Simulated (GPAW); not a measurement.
## BeS (honeycomb monolayer): G0W0 on several meshes in GPAW

Wanted: mesh dependence and cost of G0W0 for BeS (honeycomb monolayer).

Calculated with GPAW 26.7.0; LDA and many-body steps on it, plane waves.

Report form: the programs' logs are mostly left out.

**1. Starting point**

The cell holds 2 atoms: 1 Be and 1 S. Its edges and angles: a = 3.418 Å, b = 3.418 Å, c = 11.400 Å, α = 90.0°, β = 90.0°, γ = 120.0°. Vacuum lies along c.

As a file:

```xyz
2
Lattice="3.4179 0.0000 0.0000 -1.7090 2.9600 0.0000 0.0000 0.0000 11.4000" Properties=species:S:1:pos:R:3
Be    0.0000    1.9733    5.6973
S     1.7090    0.9867    5.7027
```

The structure was relaxed with LDA. The runs that relaxed it are not among those shown.

**2. Empty states on the mesh, 12×12×1 mesh, 271 bands**

This step: GPAW 26.7.0; DFT, LDA, plane waves, PAW.

The sums over transitions need many empty states on a uniform mesh; this step solves for them.

File run.py:

```python
import json
import numpy as np
from gpaw.mpi import world
from gpaw import GPAW

calc = GPAW('gs.gpw').fixed_density(kpts={'size': (12, 12, 1), 'gamma': True},
    nbands=316,
    convergence={'bands': 271},
    txt='nscf.txt')
calc.write('full.gpw', mode='all')
res = {}
kpts = calc.get_ibz_k_points()
res['kpts'] = kpts
res['eigenvalues'] = [calc.get_eigenvalues(kpt=k) for k in range(len(kpts))]
res['n_electrons'] = calc.get_number_of_electrons()

if world.rank == 0:
    with open('result.json', 'w') as f:
        json.dump(res, f, default=lambda x: x.tolist())
```

Run with:

```bash
mpirun -n 4 gpaw python run.py
```

Run time: 4.3 min. Hardware: 4 MPI ranks of Arm Neoverse V1, shared host; peak memory 1.4 GiB.

Numbers from this step:

```
gap                                                           : 4.290 eV
k of the valence top                                          : 0.3333, 0.3333, 0
k of the conduction bottom                                    : 0.5, 0.5, 0
least direct gap                                              : 4.437 eV
k points computed                                             : 19
lowest point of the top converged band, above the valence top : 101.6353 eV
```

On this mesh the gap is 4.290 eV.

**3. 12×12×1**

G0W0 replaces the xc potential by the self-energy, built once from these orbitals. Only a window of levels is corrected, while the sums run over the empty bands that the input names.

This step: G0W0 on LDA, plane waves, PAW.

File run.py:

```python
import json
import numpy as np
from gpaw.mpi import world
from gpaw.response.g0w0 import G0W0

gw = G0W0('full.gpw',
    filename='gw',
    kpts=[0, 9, 18],
    bands=(2, 6),
    ecut=60,
    nbands=121,
    truncation='2D',
    integrate_gamma='sphere',
    q0_correction=True,
    frequencies={'type': 'nonlinear', 'domega0': 0.15, 'omega2': 15.0},
    eta=0.1,
    nblocksmax=True)
gw.calculate()
res = {mode: {k: v for k, v in r.items() if k != 'sigma_eskwn'}
       for mode, r in gw.all_results.items()}

if world.rank == 0:
    with open('result.json', 'w') as f:
        json.dump(res, f, default=lambda x: x.tolist())
```

Run with:

```bash
mpirun -n 4 gpaw python run.py
```

Elapsed: 3.7 min, on 4 MPI ranks; peak memory 1.7 GiB; 15 min of CPU time.

Numbers from this step:

| Quantity | Value |
| --- | --- |
| G0W0 gap on the points computed | 7.018 eV |
| least direct G0W0 gap on the computed points | 7.200 eV |
| Z at the valence top | 0.7862 |
| Z at the conduction bottom | 0.8206 |
| starting gap on the mesh | 4.290 eV |
| k of the valence top | 0.3333, 0.3333, 0 |
| k of the conduction bottom | 0.5, 0.5, 0 |

The gap on the mesh goes from 4.29 eV to 7.02 eV, a correction of +2.73 eV.

**4. Empty states on the mesh, 9×9×1 mesh, 131 bands**

This step: DFT, LDA, plane waves, PAW.

File run.py:

```python
import json
import numpy as np
from gpaw.mpi import world
from gpaw import GPAW

calc = GPAW('gs.gpw').fixed_density(kpts={'size': (9, 9, 1), 'gamma': True},
    nbands=152,
    convergence={'bands': 131},
    txt='nscf.txt')
calc.write('full.gpw', mode='all')
res = {}
kpts = calc.get_ibz_k_points()
res['kpts'] = kpts
res['eigenvalues'] = [calc.get_eigenvalues(kpt=k) for k in range(len(kpts))]
res['n_electrons'] = calc.get_number_of_electrons()

if world.rank == 0:
    with open('result.json', 'w') as f:
        json.dump(res, f, default=lambda x: x.tolist())
```

Run with:

```bash
mpirun -n 4 gpaw python run.py
```

Elapsed: 55 s, on 4 MPI ranks; peak memory 0.94 GiB; 3.7 min of CPU time.

This step gave:

```
gap                                                           : 4.341 eV
k of the valence top                                          : 0.3333, 0.3333, 0
k of the conduction bottom                                    : 0.4444, 0.4444, 0
least direct gap                                              : 4.437 eV
k points computed                                             : 12
lowest point of the top converged band, above the valence top : 62.1720 eV
```

On this mesh the gap is 4.341 eV.

**5. 9×9×1**

This step: G0W0 on LDA, plane waves, PAW.

File run.py:

```python
import json
import numpy as np
from gpaw.mpi import world
from gpaw.response.g0w0 import G0W0

gw = G0W0('full.gpw',
    filename='gw',
    kpts=[0, 6, 11],
    bands=(2, 6),
    ecut=60,
    nbands=121,
    truncation='2D',
    integrate_gamma='sphere',
    q0_correction=True,
    frequencies={'type': 'nonlinear', 'domega0': 0.15, 'omega2': 15.0},
    eta=0.1,
    nblocksmax=True)
gw.calculate()
res = {mode: {k: v for k, v in r.items() if k != 'sigma_eskwn'}
       for mode, r in gw.all_results.items()}

if world.rank == 0:
    with open('result.json', 'w') as f:
        json.dump(res, f, default=lambda x: x.tolist())
```

Run with:

```bash
mpirun -n 4 gpaw python run.py
```

Wall time 90 s (4 MPI ranks); peak memory 1.5 GiB; 6 min of CPU time.

Numbers from this step:

- G0W0 gap on the points computed: 7.112 eV
- least direct G0W0 gap on the computed points: 7.244 eV
- Z at the valence top: 0.7928
- Z at the conduction bottom: 0.8179
- starting gap on the mesh: 4.341 eV
- k of the valence top: 0.3333, 0.3333, 0
- k of the conduction bottom: 0.4444, 0.4444, 0

Against G0W0 in GPAW (12×12×1 mesh, 121 bands, screening to 60 eV, full frequency, Hilbert transform), the gap moves by +0.094 eV.

**6. Side by side**

Times are wall times on 4 MPI ranks of Arm Neoverse V1, shared host, good to a factor of about two.

```
    run     mesh  bands  screening cutoff (eV)  DFT gap (eV)  gap on the mesh (eV)  direct (eV)     time
12×12×1  12×12×1    121                     60         4.290                 7.018        7.200  3.7 min
  9×9×1    9×9×1    121                     60         4.341                 7.112        7.244     90 s
```

**7. Outcome**

* 12×12×1: 7.018 eV
* 9×9×1: 7.112 eV
* known limits: not at the basis limit

9×9×1: +0.094 eV against 12×12×1, +0.051 eV of it in the start. Bands and cutoff are finite, so the gap is not at the basis limit. The miss can reach some tenths of an eV and take either sign; the mesh is an error of its own. These stock PAW sets were not made for GW. In the G0W0 runs levels were corrected at 3 k points alone, so a gap called «on the mesh» is the least over those, and an edge elsewhere would be missed.

[Paths, hosts, dates, memory and timing lines, banners, echoed tables and standing remarks are left out of the program output.]

[Logs are printed without paths, hosts, clocks, repeated set-up lines and the standing remarks that a program may print on its own settings, such as how far it seeks lower states.]

[Runs of the session that timed out or met a known fault of the program may be left out.]

[Hosts, paths, dates, database ids (printed as entryN), source tags and the programs' standing remarks are cut or masked in the printed files.]
